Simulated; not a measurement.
# InSe (GaSe-type monolayer): band edges against the vacuum level, part 2 of 2

Aim: where the band edges of InSe (GaSe-type monolayer) lie below the vacuum, level by level.

Density functionals and G0W0, plane waves, PAW, Coulomb interaction cut off across the vacuum. Known limits of the many-body steps: not at the basis limit; coarse mesh for a sheet; no spin-orbit coupling.

So far. Step 4 (HSE06, 6×6×1 mesh): The gap stands +0.75 eV against PBE. Step 5 (PBE0, 6×6×1 mesh): The gap stands +1.39 eV against PBE.

**6. G0W0@PBE, 239 bands, 6×6×1 mesh**

Now the one-shot GW correction: screening in the RPA, then the self-energy of the levels asked for. This step takes PAW set soft_1 files.

This step: G0W0 on PBE, plane waves, PAW; PAW set soft_1.

input.yaml reads:

```yaml
crystal:
  lattice:
    - [4.0850824946, 0.0, 0.0]
    - [-2.0425412473, 3.5377852169, 0.0]
    - [0.0, 0.0, 33.9]
  atoms:
    - { symbol: In, position: [0.3333333333, 0.6666666667, 0.5416640231] }
    - { symbol: In, position: [0.3333333333, 0.6666666667, 0.4583359769] }
    - { symbol: Se, position: [0.6666666667, 0.3333333333, 0.5792476099] }
    - { symbol: Se, position: [0.6666666667, 0.3333333333, 0.4207523901] }
  periodic: [true, true, false]
kpoints:
  mp_grid: { grid: [6, 6, 1] }
hamiltonian:
  xc: pbe
  pseudopotentials: { kind: paw, paw: { folder: soft_1 } }
scf:
  occupations: { method: fixed }
gw:
  n_empty_bands: 210
  ecut_chi: 33.0
  qp_bands: [v2, c2]
  qp_kpoints: band_edges
  screening: { model: contour_deformation }
```

Started as:

```console
dft run input.yaml --threads 2 --pin off --max-ram 73728MiB --backend cuda --events-out ev --progress --plain --runs-dir out --devices 1 --max-vram 13GiB
```

Numbers of over 12 decimals in the logs are rounded to 6 here.

Log:

```text
GPUs: using 1 of 1 available (devices: 1).
[...]
GPU FFT provider: cuFFT
GPU libraries: cuBLAS 13.8.2, cuFFT 12.4.0, cuSOLVER 12.3.4
Crystal: 4 atoms, lattice volume = 489.928 Å³
Basis set: ecut = 420 eV, 9533 PW (Γ)
Bands: 35, of which v1, the nominal top of the filled ones, is band 29 counted from 1 (28 counted from 0)
Symmetry: 12 space group operations
[...]
k-points: 7 of 36 (time reversal used)
[...]
1    31     -2.6144    -7.4602    -3.2566   -11.5105  0.7668    -1.8050    -1.8208  root
[...]
6    28     -7.2109   -16.7726     2.5106   -13.8624  0.7072    -7.6161    -7.6104  root
     6    29     -7.0088   -14.7546     1.6347   -12.7056  0.7461    -7.4278    -7.4230  root
     6    30     -3.3397    -6.7876    -2.8959   -10.1730  0.7709    -2.8439    -2.8502  root
     6    31     -2.9848   -10.4629    -3.0250   -14.5992  0.7588    -1.8301    -1.8736  root
[key lines of the parts left out:]
SCF converged after 9 iterations
Free energy (F): -22136.091155 eV
Fermi energy:    -5.936626 eV
```

Wall time 14 s (1 × NVIDIA H100 80GB HBM3 (shared by 6 runs) with 2 threads of AMD EPYC 7R13 (Zen 3), shared host); peak memory 1.5 GiB.

This step gave:

```yaml
bands_summed: 239
plane_waves_in_the_screening_matrix: 181
g0w0_gap_on_the_mesh: 2.552 eV
k_of_the_valence_top: 0, 0.1667, 0
k_of_the_conduction_bottom: 0, 0, 0
starting_gap_on_the_mesh: 1.400 eV
least_direct_g0w0_gap_on_the_computed_points: 2.638 eV
```

The gap on the mesh goes from 1.40 eV to 2.55 eV, a correction of +1.15 eV. Between the two edge states, bare exchange in place of the xc potential would open the gap by 5.16 eV, and correlation takes back 4.00 eV.

**7. G0W0@PBE, 625 bands, 6×6×1 mesh**

Another rung: the empty bands reach about as high as the screening cutoff, so the two stay in balance.

Edit input.yaml of step 6 so:

```diff
@@ -19,4 +19,4 @@
 gw:
-  n_empty_bands: 210
-  ecut_chi: 33.0
+  n_empty_bands: 596
+  ecut_chi: 66.0
   qp_bands: [v2, c2]
```

Log:

```text
GPUs: using 1 of 1 available (devices: 1).
[...]
GPU FFT provider: cuFFT
GPU libraries: cuBLAS 13.8.2, cuFFT 12.4.0, cuSOLVER 12.3.4
Crystal: 4 atoms, lattice volume = 489.928 Å³
Basis set: ecut = 420 eV, 9533 PW (Γ)
Bands: 35, of which v1, the nominal top of the filled ones, is band 29 counted from 1 (28 counted from 0)
Symmetry: 12 space group operations
[...]
k-points: 7 of 36 (time reversal used)
[...]
1    31     -2.6144    -7.4602    -3.5226   -11.5105  0.7651    -2.0803    -2.0868  root
[...]
6    28     -7.2109   -16.7726     2.2525   -13.8624  0.7015    -7.8885    -7.8686  root
     6    29     -7.0088   -14.7546     1.3261   -12.7056  0.7438    -7.7477    -7.7316  root
     6    30     -3.3397    -6.7876    -3.0560   -10.1730  0.7707    -3.0076    -3.0102  root
     6    31     -2.9848   -10.4629    -3.4138   -14.5992  0.7562    -2.2472    -2.2624  root
[key lines of the parts left out:]
SCF converged after 9 iterations
Free energy (F): -22136.091155 eV
Fermi energy:    -5.936626 eV
```

Elapsed: 47 s, on 1 × NVIDIA H100 80GB HBM3 (shared by 6 runs) with 2 threads; peak memory 2.5 GiB; 60 s of CPU time.

Numbers from this step:

```yaml
bands_summed: 625
plane_waves_in_the_screening_matrix: 615
g0w0_gap_on_the_mesh: 2.566 eV
k_of_the_valence_top: 0, 0.1667, 0
k_of_the_conduction_bottom: 0, 0, 0
starting_gap_on_the_mesh: 1.400 eV
least_direct_g0w0_gap_on_the_computed_points: 2.629 eV
```

Against the run with 6×6×1 mesh, 210 empty bands, screening to 33 eV, PAW set soft_1 files, the gap moves by +0.014 eV.

**8. G0W0@PBE, 1312 bands, 6×6×1 mesh**

Edit input.yaml of step 7 so:

```diff
@@ -18,5 +18,6 @@
   occupations: { method: fixed }
+  convergence: { dr2_threshold: 1.0e-10 }
 gw:
-  n_empty_bands: 596
-  ecut_chi: 66.0
+  n_empty_bands: 1283
+  ecut_chi: 110.0
   qp_bands: [v2, c2]
```

Log:

```text
GPUs: using 1 of 1 available (devices: 1).
[...]
GPU FFT provider: cuFFT
GPU libraries: cuBLAS 13.8.2, cuFFT 12.4.0, cuSOLVER 12.3.4
Crystal: 4 atoms, lattice volume = 489.928 Å³
Basis set: ecut = 420 eV, 9533 PW (Γ)
Bands: 35, of which v1, the nominal top of the filled ones, is band 29 counted from 1 (28 counted from 0)
Symmetry: 12 space group operations
[...]
k-points: 7 of 36 (time reversal used)
[...]
1    31     -2.6144    -7.4603    -3.6609   -11.5105  0.7645    -2.2201    -2.2251  root
[...]
6    28     -7.2109   -16.7725     2.0783   -13.8624  0.6992    -8.0821    -8.0427  root
     6    29     -7.0088   -14.7545     1.1629   -12.7056  0.7427    -7.9205    -7.8948  root
     6    30     -3.3397    -6.7876    -3.1597   -10.1729  0.7700    -3.1127    -3.1140  root
     6    31     -2.9848   -10.4630    -3.6212   -14.5992  0.7545    -2.4627    -2.4699  root
[key lines of the parts left out:]
SCF converged after 12 iterations
Free energy (F): -22136.091155 eV
Fermi energy:    -5.936613 eV
```

Elapsed: 1.8 min, on 1 × NVIDIA H100 80GB HBM3 (shared by 6 runs) with 2 threads; peak memory 4.8 GiB; 2.1 min of CPU time.

Numbers from this step:

```
bands summed                                 : 1312
plane waves in the screening matrix          : 1317
G0W0 gap on the mesh                         : 2.575 eV
k of the valence top                         : 0, 0.1667, 0
k of the conduction bottom                   : 0, 0, 0
starting gap on the mesh                     : 1.400 eV
least direct G0W0 gap on the computed points : 2.630 eV
```

Against the run with 6×6×1 mesh, 596 empty bands, screening to 66 eV, PAW set soft_1 files, the gap moves by +0.008 eV.

**9. Edges on one scale**

Energies in eV below the vacuum level of the top face. Times are wall times on 1 × NVIDIA H100 80GB HBM3 (shared by 6 runs) with 2 threads of AMD EPYC 7R13 (Zen 3), shared host, good to a factor of about two.

```csv
level,mesh,ionisation potential,electron affinity,difference,time
PBE,6×6×1,5.93,4.54,1.40,14 s
r2SCAN,6×6×1,6.23,4.43,1.80,9.8 s
HSE06,6×6×1,6.47,4.33,2.15,26 s
PBE0,6×6×1,6.82,4.03,2.79,30 s
"G0W0@PBE, 239 bands",6×6×1,6.28,3.72,2.55,14 s
"G0W0@PBE, 625 bands",6×6×1,6.57,4.01,2.57,47 s
"G0W0@PBE, 1312 bands",6×6×1,6.76,4.19,2.57,1.8 min
```

**10. Results**

* PBE: IP 5.93 eV, EA 4.54 eV
* r2SCAN: IP 6.23 eV, EA 4.43 eV
* HSE06: IP 6.47 eV, EA 4.33 eV
* PBE0: IP 6.82 eV, EA 4.03 eV
* G0W0@PBE, 1312 bands (short of the band limit): IP 6.76 eV, EA 4.19 eV
* estimated G0W0 limit: IP 6.94 eV, EA 4.35 eV
* known limits: not at the basis limit; coarse mesh for a sheet; no spin-orbit coupling

**Reading.** From 239 to 1312 bands the ionisation potential grows by +0.49 eV while the gap changes by +0.02 eV. A line in one over the bands estimates limits of 6.94 eV and 4.35 eV; the pair below gives 6.76 eV for the first, so the estimate is still climbing and is likely low. Against PBE, G0W0 at that limit moves the valence edge by −1.00 eV and the conduction edge by +0.18 eV. Absolute G0W0 levels, the valence edge above all, usually converge more slowly with bands than the gap, and all values hold for this one mesh. The mesh in the plane is coarse for a sheet; gap and any exciton binding can still move on denser ones. The many-body steps are scalar-relativistic: spin-orbit coupling is not in them.

[Paths, hosts, dates, memory and timing lines, banners, echoed tables and standing remarks are left out of the program output.]

[Logs are printed without paths, hosts, clocks, repeated set-up lines and the standing remarks that a program may print on its own settings, such as how far it seeks lower states.]

[Runs of the session that timed out or met a known fault of the program may be left out.]

[Cells called generated may have been cut or substituted from an entry of the Crystallography Open Database or the Materials Project.]

[Hosts, paths, dates, database ids (printed as entryN), source tags and the programs' standing remarks are cut or masked in the printed files.]
